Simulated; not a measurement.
TlCl (model cell, started as zinc blende), space group F-43m: vibrational modes at Γ.

Level of theory: DFT PBEsol, scalar-relativistic, plane waves, PAW. Run with cutoff 420 eV, 8×8×8 k-mesh, fixed occupations. Spin-orbit coupling is left out, which can matter for the heavy elements here. The starting cell was built on a prototype and not taken from a measurement, so the phase need not exist.

Without the LO-TO term. Patterns of degenerate modes are one choice out of their space. The modes at Γ (shares of kinetic energy by element, %):

```
mode  frequency (cm⁻¹)  symmetry  Tl %  Cl %
   1               0.0  acoustic    85    15
   2               0.0  acoustic    85    15
   3               0.0  acoustic    85    15
   4             107.0        T2    15    85
   5             107.0        T2    15    85
   6             107.0        T2    15    85
```

Displacements in mode 5 (107.0 cm⁻¹), the largest set to 1:
```
Tl1  0.00 -0.17  0.00
Cl2  0.00  1.00  0.00
```

Describe the result.

2 atoms give 6 modes, of which three are translations at zero and 3 are optical. In the optical mode the centre of mass rests, so Cl takes the share M(Tl)/(M(Cl) + M(Tl)) = 85 % of the kinetic energy. The highest mode in this list at Γ, 107.0 cm⁻¹, is mostly motion of Cl (85 % of the kinetic energy).

Measured cost: 8.3 min on 4 threads of Arm Neoverse N1, overloaded host (DFPT phonons and Raman tensors, PBEsol, TlCl, 2 atoms, k-mesh 8×8×8, cutoff 420 eV).

[Logs are printed without paths, hosts, clocks, repeated set-up lines and the standing remarks that a program may print on its own settings, such as how far it seeks lower states.]

[Hosts, paths, dates, database ids (printed as entryN), source tags and the programs' standing remarks are cut or masked in the printed files.]
